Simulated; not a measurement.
**Phonon transport in Sr2C (hypothetical, Fm-3m)**

Aim: the lattice thermal conductivity of Sr2C (hypothetical) against temperature, and which phonons carry it. The crystal structure is hypothetical: it was made by swapping elements on a known structure type.

Calculated with an electronic-structure code; DFT LDA, scalar-relativistic, plane waves, PAW.

Report form: the programs' logs are mostly left out.

## 1. Set-up

Symmetry: Fm-3m, No. 225, cubic system. Conventional cell: a = 7.251 Å, b = 7.251 Å, c = 7.251 Å, α = 90.00°, β = 90.00°, γ = 90.00°. Nearest to Sr lie 4 C at 3.14 Å. Nearest to C lie 8 Sr at 3.14 Å. Farther neighbours are not listed.

## 2. A first coarse run

Before spending time, one coarse run tells the gap and the pressure of the starting cell.

Input file input.yaml:

```yaml
crystal:
  lattice:
    - [0.0, 3.62562, 3.62562]
    - [3.62562, 0.0, 3.62562]
    - [3.62562, 3.62562, 0.0]
  atoms:
    - { symbol: Sr, position: [0.25, 0.25, 0.25] }
    - { symbol: Sr, position: [0.75, 0.75, 0.75] }
    - { symbol: C, position: [0.0, 0.0, 0.0] }
kpoints:
  mp_grid: { grid: [4, 4, 4] }
hamiltonian:
  xc: lda
scf:
  occupations: { method: gaussian, width: 0.1 }
output:
  forces: true
  stress: true
  eigenvalues: true
```

Launch:

```console
dft run input.yaml --threads 4 --pin off --max-ram 16384MiB --backend cpu --events-out ev --progress --plain --runs-dir out
```

Wall time 0.4 s (4 threads of Arm Neoverse V1, shared host); peak memory 0.29 GiB; 1.1 s of CPU time.

This step gave:

```
pressure          : -7.633 GPa
volume per atom   : 31.77 Å³
gap on the k-mesh : 0 eV
```

The start is under -7.6 GPa at this level and looks like a metal on this mesh.

## 3. Relaxation

The vibrations must be taken about the equilibrium of this functional, not about the starting cell, so the structure is relaxed.

Changes to input.yaml since step 2:

```diff
@@ -10,3 +10,3 @@
 kpoints:
-  mp_grid: { grid: [4, 4, 4] }
+  mp_grid: { grid: [10, 10, 10] }
 hamiltonian:
@@ -19 +19,6 @@
   eigenvalues: true
+relax:
+  adjacent_minimum: "off"
+  f_tol: 0.005
+  max_steps: 80
+  cell: { stress_tol: 0.05 }
```

Run time: 8.8 s. Hardware: 4 threads; peak memory 0.4 GiB.

Relaxation path:

```tsv
step	energy less that of the first step (eV)	largest force component (eV/Å)	pressure (GPa)	volume (Å³)
1	0.0000	0.0000	-7.63	95.32
2	-0.5542	0.0000	-5.26	82.05
3	-0.8025	0.0000	-0.58	70.07
4	-0.8048	0.0000	0.19	68.82
5	-0.8048	0.0000	0.01	69.11
6*	-0.8011	0.0000	-0.09	69.11
7	-0.8012	0.0000	0.00	68.98
8*	-0.8011	0.0000	0.00	68.98
```

Relaxation steps marked * repeat the geometry before them on a plane-wave basis chosen anew for their cell, so energy and pressure can jump there.

Forces are held to the 48 operations that the run works with; a distortion that breaks them can't arise in this run.

```tsv
conventional cell, symmetrised	before	after	change
a (Å)	7.251	6.510	-10.2 %
b (Å)	7.251	6.510	-10.2 %
c (Å)	7.251	6.510	-10.2 %
volume (Å³/atom)	31.77	22.99	-27.6 %
```

The relaxed structure:

```cif
data_structure
_symmetry_space_group_name_H-M 'P 1'
_symmetry_Int_Tables_number 1
_cell_length_a 4.6034
_cell_length_b 4.6034
_cell_length_c 4.6034
_cell_angle_alpha 60.000
_cell_angle_beta 60.000
_cell_angle_gamma 60.000
_cell_volume 68.98
loop_
_atom_site_label
_atom_site_type_symbol
_atom_site_fract_x
_atom_site_fract_y
_atom_site_fract_z
_atom_site_occupancy
Sr1 Sr 0.25000 0.25000 0.25000 1
Sr2 Sr 0.75000 0.75000 0.75000 1
C3 C 0.00000 0.00000 0.00000 1
```

This step gave:

```yaml
pressure: -3.25e-4 GPa
volume_per_atom: 22.99 Å³
```

The relaxation ends with a pressure of 0.00 GPa.

## 4. A second relaxation

The relaxation is run once more from where the first one ended, as the script does after a large change of volume or of the gap, with mesh and occupations reviewed.

input.yaml, the sections that differ from step 3:

```yaml
crystal:
  lattice:
    - [0.0, 3.2550652135, 3.2550652135]
    - [3.2550652135, 0.0, 3.2550652135]
    - [3.2550652135, 3.2550652135, 0.0]
  atoms:
    - { symbol: Sr, position: [0.25, 0.25, 0.25] }
    - { symbol: Sr, position: [0.75, 0.75, 0.75] }
    - { symbol: C, position: [0.0, 0.0, 0.0] }
kpoints:
  mp_grid: { grid: [12, 12, 12] }
output:
  forces: true
  stress: true
  eigenvalues: true
  write_density: true
  write_potential: true
  elf: true
  volumetric_format: npy
# hamiltonian, scf, relax: as in step 3
```

The job ended after 3.2 s (4 threads; peak memory 0.39 GiB).

Little changed from the start: no atom moved by 0.005 Å and no cell edge by 0.1 %.

Numbers from this step:

- pressure: 0.004540 GPa

ELF in the ac plane of the cell as run, not the conventional one, at fractional y = 0.000, with atoms of C within 0.2 Å of it. It is the smooth field of the valence electrons, not physical close to the nuclei.

Ten even steps from '_' (0.03) to '@' (0.80), each cell a mean:
```
::++@@@@**::______..==%%@@##
%%%%@@@@**::__..::....++%%@@
@@@@@@@@**::..==**++::..++%%
##%%%%%%**::..++%%@@**::..==
----------..__--%%@@@@++....
__........____..==%%%%**::__
____..::::..____..--++==..__
____--####++..______....____
..__--%%@@%%++..__..::::::::
==....++@@@@##::..--********
%%++::::++%%##::..--%%@@@@@@
@@@@**::..----....--%%@@@@@@
**@@@@++..______..--%%@@%%++
..**@@%%==..______--##@@%%::
```
Columns run along a (4.6 Å), rows up along c (4.6 Å). Atoms in or near the plane, at fractional coordinates: C at (0.00, 0.00).

Valence density in the ac plane of the cell as run, not the conventional one, at fractional y = 0.000, with atoms of C within 0.2 Å of it. It is the smooth field of the valence electrons, not physical close to the nuclei.

Ten even steps from '_' (0.1 e/Å³) to '@' (1.6 e/Å³), each cell a mean:
```
@@@@++::______________..==%%
**##++::..______________..==
::----..______......______..
__......______..----::______
______________..::==--..____
________________..::--..____
______..__________......____
____..::::..________________
____..::==--..______________
______..--==::__________..__
..______..::::..____....::::
==::______....______..--++++
%%++::______________..--##@@
@@%%==..______________::**@@
```
Columns run along a (4.6 Å), rows up along c (4.6 Å). Atoms in or near the plane, at fractional coordinates: C at (0.00, 0.00).

Electrostatic potential energy in the ac plane of the cell as run, not the conventional one, at fractional y = 0.000, with atoms of C within 0.2 Å of it. With pseudopotentials it is smooth inside the atoms' cores, unlike the true potential.

Ten even steps from '0' (-46 eV) to '9' (12 eV), each cell a mean:
```
00699999999982
44799998889998
98999998788999
99999998777899
99999998767889
99999998877789
99888899888889
98877889999999
99877788999999
99887778999999
99988778999999
89998888999976
27999989999840
02899999999940
```
Columns run along a (4.6 Å; values clipped at the 3rd and 97th percentile), rows up along c (4.6 Å). Atoms in or near the plane, at fractional coordinates: C at (0.00, 0.00).

## 5. A run with changed settings

One run with other settings shows how much the ground state depends on them.

This step: DFT LDA, scalar-relativistic, plane waves, PAW; settings changed.

input.yaml, the sections that differ from step 4:

```yaml
scf:
  occupations: { method: gaussian, width: 0.15 }
output:
  forces: true
  eigenvalues: true
  stress: true
# crystal, kpoints, hamiltonian: as in step 4
# relax: removed
```

Run time: 1.3 s. Hardware: 4 threads; peak memory 0.36 GiB.

This step gave:

```yaml
pressure: 0.04625 GPa
```

The run ends at a pressure of 0.05 GPa.

## 6. Relaxing to small residual forces and stress

The thresholds are tightened for a last relaxation ahead of the phonons, and where mesh or smearing change with them the cell follows.

This step: DFT LDA, scalar-relativistic, plane waves, PAW.

input.yaml, the sections that differ from step 5:

```yaml
scf:
  occupations: { method: methfessel_paxton, width: 0.2 }
output:
  forces: true
  stress: true
  eigenvalues: true
relax:
  adjacent_minimum: "off"
  f_tol: 0.001
  max_steps: 60
  cell: { stress_tol: 0.01 }
# crystal, kpoints, hamiltonian: as in step 5
```

The job ended after 5.6 s (4 threads; peak memory 0.38 GiB).

Little changed from the start: no atom moved by 0.005 Å and no cell edge by 0.1 %.

Numbers from this step:

| Property | Result |
| --- | --- |
| pressure | -3.54e-4 GPa |
| volume per atom | 22.98 Å³ |

The residual pressure is -3.5e-4 GPa, small enough for phonons.

## 7. Other settings for the ground state

This step: DFT LDA, scalar-relativistic, plane waves, PAW; settings changed.

input.yaml, the sections that differ from step 6:

```yaml
hamiltonian:
  xc: lda
  pseudopotentials: { kind: paw, source: dft }
scf:
  occupations: { method: methfessel_paxton, width: 0.2 }
  eigensolver: { kind: davidson }
output:
  forces: true
  eigenvalues: true
  stress: true
basis:
  precision: f64
# crystal, kpoints, relax: as in step 6
```

It took 15 s on 4 threads; peak memory 0.48 GiB.

Little changed from the start: no atom moved by 0.005 Å and no cell edge by 0.1 %.

Numbers from this step:

```yaml
pressure: 5.70e-5 GPa
```

## 8. An input with a fault

This input was changed on purpose, to see how the program answers.

This step: DFT LDA, scalar-relativistic, plane waves, PAW.

Input file input.yaml:

```yaml
crystal:
  lattice:
    - [0.0, 3.2546130314, 3.2546130314]
    - [3.2546130314, 0.0, 3.2546130314]
    - [3.2546130314, 3.2546130314, 0.0]
  atoms:
    - { symbol: Sr, position: [0.25, 0.25, 0.25] }
    - { symbol: Sr, position: [0.75, 0.75, 0.75] }
    - { symbol: C, position: [0.0, 0.0, 0.0] }
kpoints:
  mp_grid: { grid: [8, 8, 8] }
hamiltonian:
  xc: lda
scf:
  occupations: { method: methfessel_paxton, width: 0.2 }
  max_iter: 80
output:
  eigenvalues: true
phonons:
  supercell: [2, 2, 2]
  dielectric: false
  third_order: { supercell: [2, 2, 2], pair_cutoff: 1.0 }
  lattice_thermal_conductivity:
    qmesh: [9, 9, 9]
    temperatures: [300]
    isotope_mass_variance:
      - { species: C, variance: 7.387e-05 }
      - { species: Sr, variance: 6.1e-05 }
```

It took 0.11 s on 4 threads; peak memory 0.095 GiB.

The run ended with an error.

The program's message: “Error: invalid value for `phonons.third_order.pair_cutoff`: 1.0000 Å reaches no neighbour of site 0 of the crystal (counted from 0; the nearest site to it is 2.8186 Å away), so of that site only on-si …”

The fault put into the input: a pair cutoff that reaches no neighbour.

## 9. A first look at the harmonic spectrum

Third-order constants cost many supercell runs, so a linear-response run first checks that the crystal is harmonically stable.

input.yaml, the sections that differ from step 8:

```yaml
kpoints:
  mp_grid: { grid: [9, 9, 9] }
scf:
  occupations: { method: methfessel_paxton, width: 0.2 }
phonons:
  method: dfpt
  qmesh: [3, 3, 3]
  temperatures: { t_max: 1000, t_step: 50 }
  qpath:
    path:
      - [[0.0, 0.0, 0.0], [0.5, 0.0, 0.5], [0.625, 0.25, 0.625]]
      - [[0.375, 0.375, 0.75], [0.0, 0.0, 0.0], [0.5, 0.5, 0.5], [0.5, 0.25, 0.75], [0.5, 0.0, 0.5]]
    npoints: 10
# crystal, hamiltonian, output: as in step 8
```

It took 86 s on 4 threads; peak memory 1.2 GiB.

Numbers from this step:

- gap on the k-mesh: 0.004490 eV
- lowest frequency on the path: -37.53 cm⁻¹
- point group: m-3m
- highest frequency: 367.3 cm⁻¹

No LO-TO term. The phonon branches at the labelled points (cm⁻¹):

```tsv
point	branch 1	branch 2	branch 3	branch 4	branch 5	branch 6	branch 7	branch 8	branch 9
Γ	0	0	0	128	128	128	239	239	239
halfway	32	32	91	119	134	134	218	218	307
X	-38	58	58	126	126	168	186	186	367
halfway	-33	64	64	129	133	167	184	209	359
U	-4	76	76	134	137	164	181	257	337
jump to K	-4	76	76	134	137	164	181	257	337
halfway	40	88	98	113	115	140	224	245	297
Γ	0	0	0	128	128	128	239	239	239
halfway	62	62	72	125	125	125	234	234	287
L	100	100	104	121	121	130	228	228	339
halfway	62	74	106	117	144	148	201	267	324
W	-9	50	111	111	150	162	185	300	300
halfway	-29	55	79	128	137	166	186	226	351
X	-38	58	58	126	126	168	186	186	367
```

Tetrahedra on 18 18 18, mean over bins of 5 cm⁻¹. The phonon density of states by wavenumber; read off at these points:

wavenumber (cm⁻¹), phonon density of states (1/cm⁻¹/cell) and a bar:
```
      -38      0.000 
      -28      0.002 #
      -18      0.002 #
       -2      0.002 #
        8      0.003 #
       18      0.006 ##
       28      0.011 ###
       38      0.019 ######
       52      0.032 #########
       58      0.048 ##############
       62      0.041 ############
       72      0.037 ###########
       82      0.037 ###########
       92      0.041 ############
       98      0.050 ###############
      102      0.045 #############
      118      0.054 ################
      128      0.089 ##########################
      132      0.102 ##############################
      138      0.077 #######################
      148      0.043 #############
      158      0.026 ########
      172      0.000 
      182      0.008 ##
      188      0.034 ##########
      192      0.022 #######
      202      0.019 ######
      212      0.020 ######
      228      0.026 ########
      238      0.039 ###########
      248      0.015 #####
      258      0.013 ####
      268      0.012 ###
      278      0.010 ###
      292      0.007 ##
      302      0.007 ##
      312      0.020 ######
      322      0.026 ########
      332      0.019 ######
      348      0.006 ##
      358      0.004 #
      368      0.000
```

Lowest modes at the softest wavevector of the mesh; phase exp(i q.(R + tau)). The modes at q = (-0.333, 0.333, 0.000) (shares of kinetic energy by element, %):

```tsv
mode	frequency (cm⁻¹)	Sr %	C %
1	30.3	100	0
2	84.5	100	0
3	85.9	100	0
4	131.8	100	0
5	135.3	97	3
6	159.9	100	0
```

Displacements in mode 1 (30.3 cm⁻¹), the largest set to 1, in the home cell (x, y, z of the real part, then of the imaginary part):
```
Sr1  0.00  0.00  1.00 -0.11  0.11  0.00
Sr2  0.00  0.00  1.00  0.11 -0.11  0.00
C3   0.00  0.00  0.12  0.00  0.00  0.00
```

Displacements in mode 2 (84.5 cm⁻¹), the largest set to 1, in the home cell (x, y, z of the real part, then of the imaginary part):
```
Sr1 -1.00  1.00  0.00  0.00  0.00  0.23
Sr2  1.00 -1.00  0.00  0.00  0.00  0.23
C3   0.00  0.00  0.00  0.00  0.00 -0.28
```

No mode is imaginary beyond numerical noise at the solved wavevectors.

## 10. Sampling the crystal at temperature

Displacements are drawn from a Gaussian whose width depends on temperature, the forces on them update the Gaussian until it is self-consistent, and the free energy's curvature decides stability.

input.yaml, the sections that differ from step 9:

```yaml
kpoints:
  mp_grid: { grid: [8, 8, 8] }
output:
  stress: true
  eigenvalues: true
phonons:
  method: fd
  supercell: [2, 2, 2]
  temperatures: { t_max: 1000, t_step: 50 }
  qpath:
    path:
      - [[0.0, 0.0, 0.0], [0.5, 0.0, 0.5], [0.625, 0.25, 0.625]]
      - [[0.375, 0.375, 0.75], [0.0, 0.0, 0.0], [0.5, 0.5, 0.5], [0.5, 0.25, 0.75], [0.5, 0.0, 0.5]]
    npoints: 10
  self_consistent:
    temperatures: [100.0, 300.0, 600.0]
    max_frames: 32
    max_frequency_error: 3.0
  dielectric: false
  interpolated_qmesh: [11, 11, 11]
# crystal, hamiltonian, scf: as in step 9
```

Run time: 53 min. Hardware: 4 threads; peak memory 2.6 GiB.

Numbers from this step:

```yaml
frames_solved: 32
pressure_of_the_lattice_at_rest: 0.001670 GPa
```

(Part 1 of 2 ends here.)

[Logs are printed without paths, hosts, clocks, repeated set-up lines and the standing remarks that a program may print on its own settings, such as how far it seeks lower states.]

[Hosts, paths, dates, database ids (printed as entryN), source tags and the programs' standing remarks are cut or masked in the printed files.]

[A step with changed settings may run another functional than the one named; its input shows which.]
